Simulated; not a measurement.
# Simulated STM of Pt(110)-(1x3)-Ge, hollow site, part 2 of 3

Aim: Tersoff-Hamann images and vacuum spectra of Pt(110)-(1x3)-Ge, hollow site.

Plane-wave DFT, LDA, built-in PAW (the session's first sound run).

So far, work function, upper face (eV): step 2 (relaxing the slab) 5.30.

### 3. Band densities for the images

This step: plane-wave DFT, LDA, built-in PAW; Tersoff-Hamann images.

In the Tersoff-Hamann model the current follows the density of the states between the Fermi level and the bias, at the tip's place. That density is a faint tail, so the mesh is dense, empty bands are added and converged tightly, and narrow windows give the spectrum.

Input file input.yaml:

```yaml
crystal:
  lattice:
    - [11.76, 0.0, 0.0]
    - [0.0, 2.7718585823, 0.0]
    - [0.0, 0.0, 23.5700426489]
  atoms:
    - { symbol: Pt, position: [1.7e-09, 0.0, 0.3606272643] }
    - { symbol: Pt, position: [0.3333333317, 0.0, 0.3606272643] }
    - { symbol: Pt, position: [0.6666666667, 0.0, 0.3606272643] }
    - { symbol: Pt, position: [0.1666666667, 0.5, 0.4194277218] }
    - { symbol: Pt, position: [0.5000000017, 0.5, 0.4194277218] }
    - { symbol: Pt, position: [0.8333333317, 0.5, 0.4194277218] }
    - { symbol: Pt, position: [-0.0030069616, 0.0, 0.4769619948] }
    - { symbol: Pt, position: [0.3363402949, 0.0, 0.4769619948] }
    - { symbol: Pt, position: [0.6666666667, 0.0, 0.474293209] }
    - { symbol: Pt, position: [0.1666666667, 0.5, 0.5325334406] }
    - { symbol: Pt, position: [0.4953947441, 0.5, 0.5411698086] }
    - { symbol: Pt, position: [0.8379385892, 0.5, 0.5411698086] }
    - { symbol: Pt, position: [0.0062226348, 0.0, 0.5945871951] }
    - { symbol: Pt, position: [0.3271106986, 0.0, 0.5945871951] }
    - { symbol: Pt, position: [0.6666666667, 0.0, 0.5846380544] }
    - { symbol: Ge, position: [0.1666666667, 0.5, 0.6397087417] }
kpoints:
  mp_grid: { grid: [6, 22, 1] }
hamiltonian:
  xc: lda
scf:
  occupations: { method: fermi_dirac, width: 0.05 }
  convergence: { dr2_threshold: 1.0e-09 }
  n_extra_bands: 31
efield:
  axis: 3
  dipole_correction: true
  ramp_position: 0.97
  ramp_width: 0.06
output:
  band_densities:
    - { e_range: [-0.1, 0] }
    - { e_range: [-0.5, 0] }
    - { e_range: [-1.0, 0] }
    - { e_range: [0, 0.1] }
    - { e_range: [0, 0.5] }
    - { e_range: [0, 1.0] }
    - { e_range: [-2.0, -1.8] }
    - { e_range: [-1.8, -1.6] }
    - { e_range: [-1.6, -1.4] }
    - { e_range: [-1.4, -1.2] }
    - { e_range: [-1.2, -1.0] }
    - { e_range: [-1.0, -0.8] }
    - { e_range: [-0.8, -0.6] }
    - { e_range: [-0.6, -0.4] }
    - { e_range: [-0.4, -0.2] }
    - { e_range: [-0.2, 0.0] }
    - { e_range: [0.0, 0.2] }
    - { e_range: [0.2, 0.4] }
    - { e_range: [0.4, 0.6] }
    - { e_range: [0.6, 0.8] }
    - { e_range: [0.8, 1.0] }
    - { e_range: [1.0, 1.2] }
    - { e_range: [1.2, 1.4] }
    - { e_range: [1.4, 1.6] }
    - { e_range: [1.6, 1.8] }
    - { e_range: [1.8, 2.0] }
  band_residual_tolerance: 0.0001
  dos: { projected: true, e_range: [-5, 4] }
  write_potential: true
  write_density: true
  volumetric_format: npy
```

Run with:

```
> dft run input.yaml --threads 4 --pin off --max-ram 12288MiB --backend cpu --events-out ev --progress --plain --runs-dir out
```

Numbers of over 12 decimals in the logs are rounded to 6 here.

Output:

```text
[...]
Crystal: 16 atoms, lattice volume = 768.314 Å³
Basis set: ecut = 420 eV, 15049 PW (Γ)
Bands: 173, of which v1, the nominal top of the filled ones, is band 142 counted from 1 (141 counted from 0)
Symmetry: 4 space group operations
[...]
k-points: 48 of 132
[...]
SCF iter   1: F=—  HF=-187882.187456 eV  |F-HF|=—  |Δ(HF+E_count)|=         —  Δρ=7.96e-3  dr2=2.29e0  ethr=1.77e-3  p=0.010 e·Å  D=2.35e-3 V/Å  ΔV_dip=-0.06 eV  dr2_dipole=3.50e-1  V_vac-E_F(+/−)=5.21/5.27 eV  ⟨swp⟩=7.8  Hψ=34546  notcnv=0  defer=495
[...]
SCF iter  15: F=-187882.089088 eV  HF=-187882.089088 eV  |F-HF|=8.15e-10  |Δ(HF+E_count)|=   1.98e-8  Δρ=2.02e-7  dr2=6.57e-10  ethr=1.00e-12  p=0.043 e·Å  D=1.01e-2 V/Å  ΔV_dip=-0.24 eV  dr2_dipole=7.39e-11  V_vac-E_F(+/−)=5.29/5.53 eV  ⟨swp⟩=19.4  Hψ=38404  notcnv=0
SCF 1 converged in 15 iterations: F = -187882.089088 eV  dr2 = 6.57e-10
[...]
SCF converged after 15 iterations
Free energy (F): -187882.089088 eV
[...]
Internal energy: -187881.866178 eV  (E = F + TS)
E sigma→0 (E₀):  -187881.977633 eV
Entropy (-TS):   -0.222910 eV (-13.932 meV/atom)
Fermi energy:    3.301402 eV
Dipole field:    D = 0.010109 V/Å  (p = 0.042922 e·Å, saw-weighted, corrected)
Work function:   Φ+ = 5.2912 eV   Φ− = 5.5295 eV
[...]
--- Band table (eV; the first three rows and the last of 48) ---
  k-point 0: bands = [... 138 lower, 2.9352, 2.9689, 2.9871, 3.1184, 3.1652, 3.2287, 3.2641, 3.3159, ... 27 higher]
  k-point 1: bands = [... 138 lower, 2.8605, 2.9387, 2.9462, 3.1140, 3.2117, 3.2325, 3.3527, 3.3874, ... 27 higher]
  k-point 2: bands = [... 138 lower, 2.8487, 2.9144, 2.9622, 3.0077, 3.1735, 3.1955, 3.2811, 3.3183, ... 27 higher]
  k-point 47: bands = [... 138 lower, 3.5288, 3.5473, 3.6327, 3.8548, 4.0023, 5.1623, 5.2152, 5.2510, ... 27 higher]
--- Band densities, each state counted as filled ---
  window                                       electrons  max residual (eV)  cut levels
  e_range: [-0.1, 0]                            3.166667             3.1e-6           0
  e_range: [-0.5, 0]                           13.909091             3.1e-6           0
  e_range: [-1, 0]                             26.015152             3.1e-6           0
  e_range: [0, 0.1]                             2.257576             6.1e-6           0
  e_range: [0, 0.5]                             9.136364             1.9e-5           0
  e_range: [0, 1]                              12.348485             4.9e-5           0
  e_range: [-2, -1.8]                           3.878788             1.9e-6           0
  e_range: [-1.8, -1.6]                         4.590909             1.7e-6           0
  e_range: [-1.6, -1.4]                         4.893939             1.7e-6           0
  e_range: [-1.4, -1.2]                         4.166667             1.6e-6           0
  e_range: [-1.2, -1]                           5.212121             1.8e-6           0
  e_range: [-1, -0.8]                           4.393939             1.8e-6           0
  e_range: [-0.8, -0.6]                         4.606061             1.7e-6           0
  e_range: [-0.6, -0.4]                         5.878788             1.7e-6           0
  e_range: [-0.4, -0.2]                         5.424242             2.0e-6           0
  e_range: [-0.2, 0]                            5.712121             3.1e-6           0
  e_range: [0, 0.2]                             5.166667             9.0e-6           0
  e_range: [0.2, 0.4]                           3.030303             1.0e-5           0
  e_range: [0.4, 0.6]                           1.621212             2.9e-5           0
  e_range: [0.6, 0.8]                           1.333333             2.8e-5           0
  e_range: [0.8, 1]                             1.196970             4.9e-5           0
  e_range: [1, 1.2]                             1.090909             3.3e-5           0
  e_range: [1.2, 1.4]                           0.863636             2.6e-5           0
  e_range: [1.4, 1.6]                           0.939394             2.5e-5           0
  e_range: [1.6, 1.8]                           0.727273             3.4e-5           0
  e_range: [1.8, 2]                             1.363636             3.5e-5           0
```

Wall time 6.8 min (4 threads of Arm Neoverse V1, shared host); peak memory 6.8 GiB.

This step gave:

```
energy at zero smearing        : -187881.9776 eV
work function, upper face      : 5.291 eV
work function, lower face      : 5.529 eV
dipole along the normal        : 0.04292 e·Å
decay constant at -0.1 V       : 1.279 Å⁻¹
decay constant at -0.5 V       : 1.316 Å⁻¹
decay constant at -1 V         : 1.342 Å⁻¹
decay constant at +0.1 V       : 1.263 Å⁻¹
decay constant at +0.5 V       : 1.228 Å⁻¹
decay constant at +1 V         : 1.217 Å⁻¹
step between the vacuum levels : -0.2383 eV
```

Tip height over the top atom over a1 and a2. Constant current at the density 3.898e-06 e/Å^3, sample bias +0.1 V.

Ten even steps from '_' (2.71 Å) to '@' (3.35 Å):
```
::--==**####**==--....______::--==++++++==::..______..
::--++**####**==--....______::--==++++++==::..______..
::--++######**++--::..______::--==++++++==::..______..
::--++##%%%%##++--::..______::--==++++++==::..______..
::==**##%%%%##**==::..______..--==++++++==::..______..
::==**%%@@@@%%**==::..______..--==++++++==::..______..
::==**%%@@@@%%**==::..______..--==++++++==::..______..
::==##%%@@@@%%**==::..______..--==++++++==::..______..
::++##@@@@@@%%##==::..______..--==++++==--::..______..
::++##@@@@@@%%##==::..______..--==++++==--::..______..
::++##@@@@@@%%##==::..______..--==++++==--::..______..
::==##%%@@@@%%**==::..______..--==++++++==::..______..
::==**%%@@@@%%**==::..______..--==++++++==::..______..
::==**%%@@@@%%**==::..______..--==++++++==::..______..
::==**##%%%%##**==::..______..--==++++++==::..______..
::--++##%%%%##++--::..______::--==++++++==::..______..
::--++######**++--::..______::--==++++++==::..______..
::--++**####**==--....______::--==++++++==::..______..
::--==**####**==--....______::--==++++++==::..______..
::--==**##****==--....______::--==++++++==::..______..
```
Columns: a1 from 0 to 0.975; rows upwards: a2 from 0 to 0.95.

Tip height over the top atom over a1 and a2. Constant current at the density 4.678e-05 e/Å^3, sample bias +0.5 V.

Values in Å, 12 rows by 16 columns, each cell a mean:
```
2.84 3.28 3.50 3.48 3.23 2.76 2.38 2.25 2.27 2.42 2.52 2.50 2.37 2.24 2.28 2.46
2.86 3.30 3.51 3.50 3.24 2.78 2.38 2.24 2.26 2.41 2.51 2.49 2.36 2.23 2.27 2.46
2.88 3.32 3.53 3.51 3.26 2.80 2.37 2.23 2.25 2.40 2.50 2.48 2.35 2.22 2.26 2.46
2.90 3.34 3.55 3.53 3.28 2.82 2.37 2.21 2.23 2.39 2.49 2.47 2.34 2.20 2.25 2.46
2.92 3.35 3.56 3.54 3.30 2.83 2.36 2.20 2.22 2.38 2.48 2.45 2.33 2.19 2.24 2.46
2.93 3.36 3.56 3.55 3.31 2.84 2.36 2.19 2.22 2.37 2.47 2.45 2.32 2.19 2.23 2.46
2.92 3.36 3.56 3.55 3.30 2.84 2.36 2.20 2.22 2.37 2.47 2.45 2.32 2.19 2.23 2.46
2.91 3.34 3.55 3.54 3.29 2.83 2.36 2.21 2.23 2.38 2.48 2.46 2.33 2.20 2.24 2.46
2.89 3.33 3.54 3.52 3.27 2.81 2.37 2.22 2.24 2.39 2.50 2.47 2.35 2.21 2.26 2.46
2.87 3.30 3.52 3.50 3.25 2.79 2.38 2.24 2.26 2.41 2.51 2.49 2.36 2.22 2.27 2.46
2.85 3.29 3.50 3.49 3.23 2.77 2.38 2.25 2.27 2.42 2.52 2.50 2.37 2.23 2.28 2.46
2.84 3.28 3.50 3.48 3.22 2.76 2.38 2.25 2.27 2.42 2.52 2.50 2.37 2.24 2.28 2.46
```
Columns: a1 from 0 to 0.975; rows upwards: a2 from 0 to 0.95.

Tip height over the top atom over a1 and a2. Constant current at the density 1.184e-06 e/Å^3, sample bias +0.5 V.

Values in Å, 12 rows by 16 columns, each cell a mean:
```
4.55 4.82 4.95 4.95 4.78 4.49 4.08 3.85 3.83 3.91 3.96 3.95 3.89 3.82 3.90 4.20
4.55 4.82 4.96 4.95 4.79 4.49 4.08 3.85 3.83 3.91 3.96 3.95 3.88 3.82 3.90 4.20
4.55 4.83 4.96 4.95 4.79 4.50 4.09 3.85 3.83 3.91 3.96 3.95 3.88 3.82 3.90 4.21
4.56 4.83 4.97 4.96 4.80 4.50 4.09 3.84 3.83 3.90 3.96 3.94 3.88 3.81 3.90 4.21
4.56 4.83 4.97 4.96 4.80 4.51 4.09 3.84 3.82 3.90 3.95 3.94 3.88 3.81 3.90 4.21
4.57 4.84 4.97 4.96 4.80 4.51 4.09 3.84 3.82 3.90 3.95 3.94 3.87 3.81 3.90 4.22
4.56 4.84 4.97 4.96 4.80 4.51 4.09 3.84 3.82 3.90 3.95 3.94 3.88 3.81 3.90 4.22
4.56 4.83 4.97 4.96 4.80 4.50 4.09 3.84 3.83 3.90 3.96 3.94 3.88 3.81 3.90 4.21
4.56 4.83 4.96 4.95 4.79 4.50 4.09 3.84 3.83 3.90 3.96 3.95 3.88 3.81 3.90 4.21
4.55 4.82 4.96 4.95 4.79 4.49 4.08 3.85 3.83 3.91 3.96 3.95 3.88 3.82 3.90 4.20
4.55 4.82 4.96 4.95 4.78 4.49 4.08 3.85 3.83 3.91 3.96 3.95 3.88 3.82 3.90 4.20
4.54 4.82 4.95 4.95 4.78 4.49 4.08 3.85 3.84 3.91 3.96 3.95 3.89 3.82 3.90 4.20
```
Columns: a1 from 0 to 0.975; rows upwards: a2 from 0 to 0.95.

Tip height over the top atom over a1 and a2. Constant current at the density 4.407e-06 e/Å^3, sample bias -0.1 V.

Ten even steps from '0' (2.66 Å) to '9' (3.38 Å):
```
456777654321000234432100123
456777764321000234432100123
456788765321000234432100123
456788765421000234432100123
457888865421000234432100123
457899875421000233432100023
457899875421000133432100023
467999975421000133432100013
467999975421000133332100013
467999975421000133332100013
467999975421000133332100013
467999975421000133432100013
457899875421000133432100023
457899875421000233432100023
457888865421000234432100123
456788765421000234432100123
456788765321000234432100123
456777764321000234432100123
456777654321000234432100123
446677654321001234432100123
```
Columns: a1 from 0 to 0.975; rows upwards: a2 from 0 to 0.95.

Density over a1 and a2. Constant height 4.5 Å over the top atom, sample bias +0.1 V.

Ten even steps from '_' (0.61 × 1e-7 e/Å³) to '@' (1.46 × 1e-7 e/Å³):
```
..::==++****++--::__________..--==++++==--::..________
..::==**####++==::__________..--==++++==--::..________
..::==**####**==::__________..--==++++==--::..________
..::==**####**==::..________..--==++++==--::..________
..::++##%%%%**==::..________..--==++++==--::..________
..--++##%%%%##++::..________..--==++++==--::..________
..--++##@@@@##++--..________..--==++++==--::..________
..--++%%@@@@##++--..________..--==++++==--::..________
..--++%%@@@@%%++--..________..--==++++==--::..________
..--++%%@@@@%%++--..________..--==++++==--::..________
..--++%%@@@@%%++--..________..--==++++==--::..________
..--++%%@@@@##++--..________..--==++++==--::..________
..--++##@@@@##++--..________..--==++++==--::..________
..--++##%%%%##++::..________..--==++++==--::..________
..::++##%%%%**==::..________..--==++++==--::..________
..::==**####**==::..________..--==++++==--::..________
..::==**####**==::__________..--==++++==--::..________
..::==**####++==::__________..--==++++==--::..________
..::==++****++--::__________..--==++++==--::..________
__::==++****++--::__________..--==++++==--::..________
```
Columns: a1 from 0 to 0.975; rows upwards: a2 from 0 to 0.95.

Local density of states 4 A over the top atom against energy, zero at the Fermi level; values in e/(Å³ eV):

```csv
energy (eV),mean over the cell,over Ge (atom 16),over Pt (atom 13)
-1.90,9.7e-7,2.0e-6,1.5e-6
-1.70,1.1e-6,2.8e-6,1.5e-6
-1.50,2.3e-6,6.9e-6,2.9e-6
-1.30,1.4e-6,3.6e-6,1.8e-6
-1.10,2.5e-6,1.1e-5,2.1e-6
-0.90,2.6e-6,1.1e-5,2.5e-6
-0.70,6.1e-6,2.3e-5,6.6e-6
-0.50,5.9e-6,2.3e-5,6.0e-6
-0.30,3.5e-6,1.2e-5,4.3e-6
-0.10,3.4e-6,9.2e-6,3.6e-6
-0.05,3.4e-6,7.3e-6,3.3e-6
0.05,3.1e-6,6.1e-6,2.4e-6
0.10,4.4e-6,1.3e-5,3.7e-6
0.30,1.1e-5,4.7e-5,8.5e-6
0.50,8.8e-6,3.6e-5,7.8e-6
0.70,9.8e-6,3.9e-5,9.3e-6
0.90,7.5e-6,2.8e-5,8.0e-6
1.10,7.1e-6,2.3e-5,8.2e-6
1.30,5.6e-6,1.4e-5,8.4e-6
1.50,8.5e-6,2.7e-5,1.0e-5
1.70,6.2e-6,1.5e-5,8.8e-6
1.90,1.3e-5,3.2e-5,1.6e-5
```

States from -0.5 to 0 eV. The planar mean of the window's density by height over the top atom:

```csv
height over the top atom (Å),planar mean of the window's density (e/Å³)
1.50,0.00116
1.75,6.4e-4
2.00,3.4e-4
2.25,1.8e-4
2.50,9.5e-5
2.75,5.0e-5
3.00,2.6e-5
3.25,1.3e-5
3.50,6.9e-6
3.75,3.6e-6
4.00,1.8e-6
4.25,9.5e-7
4.50,4.9e-7
4.75,2.6e-7
5.00,1.3e-7
5.25,7.0e-8
5.50,3.6e-8
5.75,1.9e-8
6.00,1.0e-8
6.25,5.3e-9
6.50,2.8e-9
6.75,1.5e-9
```

Projected DOS per atom over height of the atomic layer and energy from the Fermi level. Layers: Pt3 Pt3 Pt3 Pt3 Pt3 Ge from below.

Ten even steps from '_' (0.15 states/eV) to '@' (2.40 states/eV), each cell a mean:
```
__________..
____________
__________..
__________..
__________::
__________..
__________..
__________::
........::::
%%####++==__
@@**++****..
%%**--****..
%%++--****__
@@++++++++__
@@--++==**..
##------++..
**==--++**__
%%####**%%..
**########::
==**++++**..
++%%++****__
..==--====__
```
Columns: height of the atomic layer (Å) from 8.5 to 15.1 (not evenly spaced); rows upwards: energy from the Fermi level (eV) from -4.97 to 3.92.

Band density in the ca plane at fractional y = 0.500, with atoms of Pt and Ge within 0.2 Å of it.

Ten steps, logarithmic in the rise over the least value, from '0' (-0.05 × 1e-2 Å⁻³) to '9' (8.27 × 1e-2 Å⁻³), each cell a mean:
```
11222332211122221122222221111100000000000000
11222223444422224444222211111100000000000000
11112236888852257888521111111100000000000000
11111136999852368998631111111100000000000000
11111137999962379887421111111100000000000000
11222225777642246665322221111100000000000000
12222222233222222222222222111110000000000000
22332333211123221123322332111110000000000000
22332332211122211122222332111110000000000000
12222223444422224443222222111100000000000000
11122236888852367776322111111100000000000000
11111136999852379997521111111100000000000000
11111137999962368998631111111100000000000000
11122225777642246776421111111100000000000000
11222222333222222333222211111100000000000000
11222332211122221111222211111100000000000000
11222332211222211111222111111110000000000000
11222222344421233332122222211111000000000000
11111125788742467775322223321111000000000000
11111136899852478886322103432111000000000000
11111136899852478886322223432111000000000000
11122224677632356564212223221111000000000000
11222322233222222222122111111110000000000000
11222332211122221111222111111110000000000000
```
Columns run along c (16.0 Å, from fractional 0.28 to 0.96 of the cell), rows up along a (11.8 Å). Atoms in or near the plane, at fractional coordinates: Pt at (0.42, 0.17), Pt at (0.42, 0.50), Pt at (0.42, 0.83), Pt at (0.53, 0.17), Pt at (0.54, 0.50), Pt at (0.54, 0.84), Ge at (0.64, 0.17).

Band density in the ca plane at fractional y = 0.500, with atoms of Pt and Ge within 0.2 Å of it.

Ten steps, logarithmic in the rise over the least value, from '0' (-0.01 Å⁻³) to '9' (0.33 Å⁻³), each cell a mean:
```
22333333222233322322333322222222222222222222
22333333455432235654323222222222222222222222
22222235888753358998632222222222222222222222
22222247999863479999742222222222222222222222
22222246899863479998532222222222222222222222
22222234677642357775332222222222222222222222
22233333343323233333333322222222222222222222
22333333222233322233333322222222222222222222
22333333222233322223333322222222222222222222
22233333455432234543333222222222222222222222
22222235788752368886432222222222222222222222
22222247999863489998642222222222222222222222
22222246899863479999742222222222222222222222
22233334677642347886432222222222222222222222
22333333343322234443333322222222222222222222
22333333222233322222333322222222222222222222
22333333222233322222333322222222222222222222
22333333455432345543233333332222222222222222
22222236888853478886322344443222222222222222
22222247999863479986433304543222222222222222
22222247999863589986433335543222222222222222
22233335777642467775323344432222222222222222
22333333334332233332333223322222222222222222
22333333222233322222333322222222222222222222
```
Columns run along c (16.0 Å, from fractional 0.28 to 0.96 of the cell), rows up along a (11.8 Å). Atoms in or near the plane, at fractional coordinates: Pt at (0.42, 0.17), Pt at (0.42, 0.50), Pt at (0.42, 0.83), Pt at (0.53, 0.17), Pt at (0.54, 0.50), Pt at (0.54, 0.84), Ge at (0.64, 0.17).

(Part 2 of 3 ends here.)

[Logs are printed without paths, hosts, clocks, repeated set-up lines and the standing remarks that a program may print on its own settings, such as how far it seeks lower states.]

[Hosts, paths, dates, database ids (printed as entryN), source tags and the programs' standing remarks are cut or masked in the printed files.]
